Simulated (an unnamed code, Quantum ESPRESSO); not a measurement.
# Work function of Y(0001), 4 layers, one monolayer of Ga on fcc sites, part 4 of 6

Wanted: work functions and the surface dipole of Y(0001), 4 layers, one monolayer of Ga on fcc sites at several levels, with their cost.

Quantum ESPRESSO 7.5; plane-wave DFT, PBE, GBRV ultrasoft pseudopotentials; geometry and cross-check by the unnamed code with PAW datasets.

So far. Step 8 (SCF with pw.x: open boundaries by the effective …): The upper level is 4.090 eV against 4.101 eV from the periodic run.

## Step 9: Ground state: revPBE, GBRV ultrasoft

The geometry stays; functional or pseudopotentials change.

Level of this step: plane-wave DFT, revPBE, GBRV ultrasoft pseudopotentials made under PBE (Quantum ESPRESSO 7.5). input_dft overrides the functional of the files.

File gbrv-revpbe.in:

```
&control
  prefix = 'gbrv-revpbe'
  outdir = './out'
  pseudo_dir = './pseudo'
  calculation = 'scf'
  tprnfor = .true.
/
&system
  ibrav = 0
  nat = 5
  ntyp = 2
  ecutwfc = 40
  ecutrho = 200
  input_dft = 'revpbe'
  occupations = 'smearing'
  smearing = 'mv'
  degauss = 0.02
  assume_isolated = 'esm'
  esm_bc = 'bc1'
/
&electrons
  conv_thr = 1e-07
  mixing_beta = 0.4
  electron_maxstep = 120
  mixing_mode = 'local-TF'
/
ATOMIC_SPECIES
  Y   88.9058  y_pbe_v1.4.uspp.F.UPF
  Ga  69.7230  ga_pbe_v1.4.uspp.F.UPF
CELL_PARAMETERS angstrom
  3.64999999999238 0.00000000000000 0.00000000000000
  1.82499999999619 3.16099272380660 0.00000000000000
  0.00000000000000 0.00000000000000 27.60122500000000
ATOMIC_POSITIONS crystal
  Y   0.666666666667 0.666666666667 -0.196196964305
  Y   -0.000000000000 -0.000000000000 -0.092322045705
  Y   0.666666666667 0.666666666667 0.011419329214
  Y   -0.000000000000 -0.000000000000 0.116922518172
  Ga  0.333333333333 0.333333333333 0.196196964305
K_POINTS automatic
  6 6 1 0 0 0
```

On the command line:

```sh
OMP_NUM_THREADS=1 mpirun -n 4 pw.x -nk 2 -in gbrv-revpbe.in > gbrv-revpbe.out
```

Log:

```text
[banner, memory and clock lines left out]
Program PWSCF v.7.5 starts
[citation notice left out]

[...]
Message from routine setup:
[...]
bravais-lattice index     =            0
     lattice parameter (alat)  =       6.8975  a.u.
     unit-cell volume          =    2149.0243 (a.u.)^3
     number of atoms/cell      =            5
     number of atomic types    =            2
     number of electrons       =        63.00
     number of Kohn-Sham states=           38
     kinetic-energy cutoff     =      40.0000  Ry
     charge density cutoff     =     200.0000  Ry
     scf convergence threshold =      1.0E-07
     mixing beta               =       0.4000
     number of iterations used =            8  local-TF  mixing
     Exchange-correlation= REVPBE
                           (   1   4   4   4   0   0   0)

     Effective Screening Medium Method
     Boundary Conditions: Vacuum-Slab-Vacuum
     total charge in unit cell        =   0.0000
     grid points for fit at edges     =        4

[...]
PseudoPot. # 1 for Y  read from file:
     ./pseudo/y_pbe_v1.4.uspp.F.UPF
     Pseudo is Ultrasoft + core correction, Zval = 11.0
     Generated by new atomic code, or converted to UPF format
     Using radial grid of  885 points,  6 beta functions with:
                l(1) =   0
                l(2) =   0
                l(3) =   1
                l(4) =   1
                l(5) =   2
                l(6) =   2
     Q(r) pseudized with  8 coefficients,  rinner =    1.200   1.200   1.200
                                                       1.200   1.200

     PseudoPot. # 2 for Ga read from file:
     ./pseudo/ga_pbe_v1.4.uspp.F.UPF
     Pseudo is Ultrasoft + core correction, Zval = 19.0
     Generated by new atomic code, or converted to UPF format
     Using radial grid of  871 points,  6 beta functions with:
                l(1) =   0
                l(2) =   0
                l(3) =   1
                l(4) =   1
                l(5) =   2
                l(6) =   2
     Q(r) pseudized with  8 coefficients,  rinner =    1.250   1.250   1.250
                                                       1.250   1.250

     atomic species   valence    mass     pseudopotential
     Y                11.00    88.90580     Y ( 1.00)
     Ga               19.00    69.72300     Ga( 1.00)

      6 Sym. Ops. (no inversion) found

[...]
number of k points=     7  Marzari-Vanderbilt smearing, width (Ry)=  0.0200
[...]
Dense  grid:   102583 G-vectors     FFT dimensions: (  32,  32, 240)

     Smooth grid:    73219 G-vectors     FFT dimensions: (  27,  27, 216)

     Initial potential from superposition of free atoms

     starting charge      61.9821, renormalised to      63.0000

     negative rho (up, down):  1.791E-03 0.000E+00
     Starting wfcs are   64 randomized atomic wfcs

     Self-consistent Calculation

     iteration #  1     ecut=    40.00 Ry     beta= 0.40
     Davidson diagonalization with overlap
     ethr =  1.00E-02,  avg # of iterations = 39.0

     negative rho (up, down):  1.281E+00 0.000E+00

     total energy              =    -414.96295615 Ry
     estimated scf accuracy    <    1952.70967684 Ry

     iteration #  2     ecut=    40.00 Ry     beta= 0.40
[...]
negative rho (up, down):  6.111E-01 0.000E+00

[...]
total energy              =    -339.81089343 Ry
     estimated scf accuracy    <    7377.38920649 Ry

     iteration #  3     ecut=    40.00 Ry     beta= 0.40
[...]
c_bands:  1 eigenvalues not converged
     c_bands:  1 eigenvalues not converged
     c_bands:  1 eigenvalues not converged
[...]
Minimization algorithm failed to find Fermi energy: reverting to bisection
     Possible cause: smearing is larger than the electronic band-gap.

     negative rho (up, down):  1.478E+00 0.000E+00

[...]
total energy              =    -759.41144915 Ry
     estimated scf accuracy    <     893.13803041 Ry

     iteration #  4     ecut=    40.00 Ry     beta= 0.40
[...]
c_bands:  1 eigenvalues not converged
[...]
negative rho (up, down):  1.290E+00 0.000E+00

[...]
total energy              =    -787.37618359 Ry
     estimated scf accuracy    <     243.93797531 Ry

     iteration #  5     ecut=    40.00 Ry     beta= 0.40
[...]
negative rho (up, down):  1.065E+00 0.000E+00

[...]
total energy              =    -789.54823269 Ry
     estimated scf accuracy    <     142.79549615 Ry

     iteration #  6     ecut=    40.00 Ry     beta= 0.40
[...]
c_bands:  1 eigenvalues not converged
[...]
negative rho (up, down):  7.181E-01 0.000E+00

[...]
total energy              =    -790.96262617 Ry
     estimated scf accuracy    <      86.86570411 Ry

[...]
iteration #109     ecut=    40.00 Ry     beta= 0.40
[...]
negative rho (up, down):  2.776E-04 0.000E+00

[...]
total energy              =    -786.75486703 Ry
     estimated scf accuracy    <       0.00000046 Ry

     iteration #110     ecut=    40.00 Ry     beta= 0.40
[...]
negative rho (up, down):  2.974E-04 0.000E+00

[...]
total energy              =    -786.75484784 Ry
     estimated scf accuracy    <       0.00000024 Ry

     iteration #111     ecut=    40.00 Ry     beta= 0.40
[...]
negative rho (up, down):  2.951E-04 0.000E+00

[...]
total energy              =    -786.75485010 Ry
     estimated scf accuracy    <       0.00000011 Ry

     iteration #112     ecut=    40.00 Ry     beta= 0.40
[...]
negative rho (up, down):  2.986E-04 0.000E+00

[...]
End of self-consistent calculation

          k = 0.0000 0.0000 0.0000 (  9063 PWs)   bands (ev):

   -98.0741 -98.0581 -98.0581 -46.8444 -46.3507 -46.2902 -46.2512 -26.9113
   -26.6057 -26.6057 -26.5328 -26.3246 -26.1529 -26.1529 -26.1194 -26.0692
   -26.0692 -26.0424 -26.0424 -18.3926 -18.3720 -18.3720 -18.3574 -18.3574
   -10.6175  -7.9390  -7.1776  -6.2557  -5.6453  -3.4555  -3.1483  -2.8513
    -2.3910  -2.0437  -2.0380  -1.8999  -1.8778  -1.8341

          k = 0.0000 0.1925 0.0000 (  9124 PWs)   bands (ev):

   -98.0740 -98.0585 -98.0583 -46.8359 -46.3407 -46.2824 -46.2437 -26.8940
   -26.6991 -26.6269 -26.5035 -26.3428 -26.2228 -26.1777 -26.1767 -26.1324
   -26.0999 -26.0897 -26.0608 -18.3872 -18.3752 -18.3714 -18.3593 -18.3488
   -10.2462  -7.3988  -6.6729  -5.7619  -5.1324  -3.5298  -3.4459  -3.1780
    -2.7363  -2.6669  -2.4085  -2.1417  -1.8405  -1.6407

[...]
the Fermi energy is    -3.6026 ev

!    total energy              =    -786.75484367 Ry
     estimated scf accuracy    <       0.00000005 Ry
     smearing contrib. (-TS)   =      -0.00327515 Ry
     internal energy E=F+TS    =    -786.75156852 Ry

     The total energy is F=E-TS. E is the sum of the following terms:
     one-electron contribution =   10106.98861551 Ry
     hartree contribution      =   -5066.66237903 Ry
     xc contribution           =    -157.91996068 Ry
     ewald contribution        =   -5669.15784432 Ry

     convergence has been achieved in 112 iterations

     negative rho (up, down):  2.986E-04 0.000E+00

     Forces acting on atoms (cartesian axes, Ry/au):

     atom    1 type  1   force =     0.00000000    0.00000000    0.00318111
     atom    2 type  1   force =    -0.00000000   -0.00000000   -0.00552809
     atom    3 type  1   force =     0.00000000    0.00000000   -0.00030506
     atom    4 type  1   force =     0.00000000    0.00000000   -0.00110191
     atom    5 type  2   force =     0.00000000    0.00000000    0.00330994

     Total force =     0.007276     Total SCF correction =     0.001489
     SCF correction compared to forces is large: reduce conv_thr to get better values

[...]
```

Read from the output:

* free energy: -10704.3450 eV
* Fermi energy: -3.603 eV
* vacuum line at the lower end of the cell, over the Fermi level: 3.231 eV
* vacuum line at the upper end of the cell, over the Fermi level: 3.974 eV

The potential energy, planar mean oscillates, so the rows of the table below give means over windows of 2.88 Å about each position, cut where the curve ends. Its maxima inside the range that stand out by 2 % of the span (Å: eV): -4.0: 0.865, -1.1: 0.659, 1.7: 0.815, 4.5: -1.07. Its minima: -5.4: -20.5, -2.5: -20.0, 0.3: -20.1, 3.2: -19.9, 5.4: -7.95.

Electrostatic potential energy of an electron; zero at the Fermi level. The potential energy, planar mean by z; means over each step:

z (Å), potential energy, planar mean (eV) and a bar from the least value:
```
   -12.36        3.2 ############################
    -9.48        3.2 ############################
    -6.60       -4.8 #######
    -3.72       -7.4 
    -0.84       -7.6 
     2.04       -7.2 #
     4.92       -5.0 #######
     7.80        3.6 #############################
    10.68        4.0 ##############################
    13.56        4.0 ##############################
```

The upper face goes from 4.090 eV (PBE, GBRV) to 3.974 eV, a change of -0.116 eV.

## Step 10: Ground state: PBEsol, PseudoDojo norm-conserving

Level of this step: plane-wave DFT, PBEsol, PseudoDojo norm-conserving pseudopotentials (Quantum ESPRESSO 7.5).

dojo-pbesol.in, as its differences from the input of step 9:

```diff
@@ -1,3 +1,3 @@
 &control
-  prefix = 'gbrv-revpbe'
+  prefix = 'dojo-pbesol'
   outdir = './out'
@@ -11,5 +11,4 @@
   ntyp = 2
-  ecutwfc = 40
-  ecutrho = 200
-  input_dft = 'revpbe'
+  ecutwfc = 72
+  ecutrho = 288
   occupations = 'smearing'
@@ -27,4 +26,4 @@
 ATOMIC_SPECIES
-  Y   88.9058  y_pbe_v1.4.uspp.F.UPF
-  Ga  69.7230  ga_pbe_v1.4.uspp.F.UPF
+  Y   88.9058  Y.dojo-sr-pbesol-0.4.1-standard.upf
+  Ga  69.7230  Ga.dojo-sr-pbesol-0.4.1-standard.upf
 CELL_PARAMETERS angstrom
```

On the command line:

```sh
OMP_NUM_THREADS=1 mpirun -n 4 pw.x -nk 2 -in dojo-pbesol.in > dojo-pbesol.out
```

Log:

```text
[banner, memory and clock lines left out]
Program PWSCF v.7.5 starts
[citation notice left out]

[...]
Message from routine setup:
[...]
bravais-lattice index     =            0
     lattice parameter (alat)  =       6.8975  a.u.
     unit-cell volume          =    2149.0243 (a.u.)^3
     number of atoms/cell      =            5
     number of atomic types    =            2
     number of electrons       =        57.00
     number of Kohn-Sham states=           35
     kinetic-energy cutoff     =      72.0000  Ry
     charge density cutoff     =     288.0000  Ry
     scf convergence threshold =      1.0E-07
     mixing beta               =       0.4000
     number of iterations used =            8  local-TF  mixing
     Exchange-correlation= PBESOL
                           (   1   4  10   8   0   0   0)

     Effective Screening Medium Method
     Boundary Conditions: Vacuum-Slab-Vacuum
     total charge in unit cell        =   0.0000
     grid points for fit at edges     =        4

[...]
PseudoPot. # 1 for Y  read from file:
     ./pseudo/Y.dojo-sr-pbesol-0.4.1-standard.upf
     Pseudo is Norm-conserving + core correction, Zval = 11.0
     Generated using ONCVPSP code by D. R. Hamann
     Using radial grid of 1746 points,  6 beta functions with:
                l(1) =   0
                l(2) =   0
                l(3) =   1
                l(4) =   1
                l(5) =   2
                l(6) =   2

     PseudoPot. # 2 for Ga read from file:
     ./pseudo/Ga.dojo-sr-pbesol-0.4.1-standard.upf
     Pseudo is Norm-conserving + core correction, Zval = 13.0
     Generated using ONCVPSP code by D. R. Hamann
     Using radial grid of 1902 points,  6 beta functions with:
                l(1) =   0
                l(2) =   0
                l(3) =   1
                l(4) =   1
                l(5) =   2
                l(6) =   2

     atomic species   valence    mass     pseudopotential
     Y                11.00    88.90580     Y ( 1.00)
     Ga               13.00    69.72300     Ga( 1.00)

      6 Sym. Ops. (no inversion) found

[...]
number of k points=     7  Marzari-Vanderbilt smearing, width (Ry)=  0.0200
[...]
Dense  grid:   177599 G-vectors     FFT dimensions: (  40,  40, 288)

     Initial potential from superposition of free atoms

     starting charge      56.9811, renormalised to      57.0000

     negative rho (up, down):  3.950E-05 0.000E+00
     Starting wfcs are   49 randomized atomic wfcs

     Self-consistent Calculation

     iteration #  1     ecut=    72.00 Ry     beta= 0.40
     Davidson diagonalization with overlap
     ethr =  1.00E-02,  avg # of iterations =  1.0

     total energy              =    -478.64515606 Ry
     estimated scf accuracy    <       1.06733801 Ry

     iteration #  2     ecut=    72.00 Ry     beta= 0.40
[...]
total energy              =    -478.65084071 Ry
     estimated scf accuracy    <       0.50242678 Ry

     iteration #  3     ecut=    72.00 Ry     beta= 0.40
[...]
c_bands:  1 eigenvalues not converged
[...]
total energy              =    -478.76589825 Ry
     estimated scf accuracy    <       0.10881320 Ry

     iteration #  4     ecut=    72.00 Ry     beta= 0.40
[...]
total energy              =    -478.85680101 Ry
     estimated scf accuracy    <       0.12229680 Ry

     iteration #  5     ecut=    72.00 Ry     beta= 0.40
[...]
total energy              =    -478.82445442 Ry
     estimated scf accuracy    <       0.17791659 Ry

     iteration #  6     ecut=    72.00 Ry     beta= 0.40
[...]
total energy              =    -478.81985450 Ry
     estimated scf accuracy    <       0.10771874 Ry

[...]
iteration # 29     ecut=    72.00 Ry     beta= 0.40
[...]
negative rho (up, down):  4.329E-05 0.000E+00

[...]
total energy              =    -478.84703023 Ry
     estimated scf accuracy    <       0.00000060 Ry

     iteration # 30     ecut=    72.00 Ry     beta= 0.40
[...]
negative rho (up, down):  3.842E-05 0.000E+00

[...]
total energy              =    -478.84703159 Ry
     estimated scf accuracy    <       0.00000058 Ry

     iteration # 31     ecut=    72.00 Ry     beta= 0.40
[...]
negative rho (up, down):  2.331E-06 0.000E+00

[...]
total energy              =    -478.84704150 Ry
     estimated scf accuracy    <       0.00000022 Ry

     iteration # 32     ecut=    72.00 Ry     beta= 0.40
[...]
End of self-consistent calculation

          k = 0.0000 0.0000 0.0000 ( 22281 PWs)   bands (ev):

   -46.8646 -46.3669 -46.3011 -46.2648 -26.9545 -26.6505 -26.6505 -26.5800
   -26.3663 -26.1946 -26.1946 -26.1587 -26.1062 -26.1062 -26.0813 -26.0813
   -18.5524 -18.5305 -18.5305 -18.5044 -18.5044 -10.7933  -8.1155  -7.3496
    -6.4269  -5.8254  -3.6219  -3.2954  -3.0026  -2.5636  -2.2223  -2.1894
    -2.0920  -2.0903  -2.0600

          k = 0.0000 0.1925 0.0000 ( 22158 PWs)   bands (ev):

   -46.8560 -46.3567 -46.2931 -46.2571 -26.9367 -26.7460 -26.6722 -26.5501
   -26.3860 -26.2650 -26.2200 -26.2166 -26.1729 -26.1392 -26.1273 -26.1001
   -18.5466 -18.5343 -18.5307 -18.5059 -18.4946 -10.4226  -7.5723  -6.8419
    -5.9290  -5.3063  -3.6944  -3.5912  -3.3534  -2.9182  -2.8454  -2.5925
    -2.3176  -2.0273  -1.7969

[...]
the Fermi energy is    -3.7628 ev

!    total energy              =    -478.84704280 Ry
     estimated scf accuracy    <          4.0E-09 Ry
     smearing contrib. (-TS)   =      -0.00328733 Ry
     internal energy E=F+TS    =    -478.84375547 Ry

     The total energy is F=E-TS. E is the sum of the following terms:
     one-electron contribution =    8380.00406655 Ry
     hartree contribution      =   -4195.64045638 Ry
     xc contribution           =    -104.21072348 Ry
     ewald contribution        =   -4558.99664216 Ry

     convergence has been achieved in  32 iterations

     Forces acting on atoms (cartesian axes, Ry/au):

     atom    1 type  1   force =     0.00000000    0.00000000    0.01213185
     atom    2 type  1   force =     0.00000000    0.00000000   -0.00575654
     atom    3 type  1   force =     0.00000000    0.00000000   -0.00021103
     atom    4 type  1   force =     0.00000000    0.00000000    0.00274544
     atom    5 type  2   force =     0.00000000    0.00000000   -0.00884035

     Total force =     0.016311     Total SCF correction =     0.000276

[...]
```

Read from the output:

* free energy: -6515.0459 eV
* Fermi energy: -3.763 eV
* vacuum line at the lower end of the cell, over the Fermi level: 3.362 eV
* vacuum line at the upper end of the cell, over the Fermi level: 4.163 eV

The potential energy, planar mean oscillates, so the rows of the table below give means over windows of 2.88 Å about each position, cut where the curve ends. Its maxima inside the range that stand out by 2 % of the span (Å: eV): -4.0: 1.05, -1.1: 0.841, 1.7: 1.00, 4.5: -0.851. Its minima: -5.5: -20.3, -2.6: -19.8, 0.3: -20.0, 3.3: -19.8, 5.4: -7.62.

Electrostatic potential energy of an electron; zero at the Fermi level. Potential energy, planar mean against z; means over each step:

z (Å), potential energy, planar mean (eV) and a bar from the least value:
```
   -12.36        3.4 ############################
    -9.48        3.3 ############################
    -6.60       -4.5 #######
    -3.72       -7.0 
    -0.84       -7.2 
     2.04       -6.8 #
     4.92       -4.5 #######
     7.80        3.8 #############################
    10.68        4.2 ##############################
    13.56        4.2 ##############################
```

The upper face goes from 4.090 eV (PBE, GBRV) to 4.163 eV, a change of +0.073 eV.

(Continued in part 5 of 6.)

[Logs are printed without paths, hosts, clocks, repeated set-up lines and the standing remarks that a program may print on its own settings, such as how far it seeks lower states.]

[Hosts, paths, dates, database ids (printed as entryN), source tags and the programs' standing remarks are cut or masked in the printed files.]

[Maps of the electrostatic potential energy from the unnamed code leave out the sawtooth potential of an applied field or a dipole correction, so their vacuum need not be flat; planar profiles and work functions include it.]
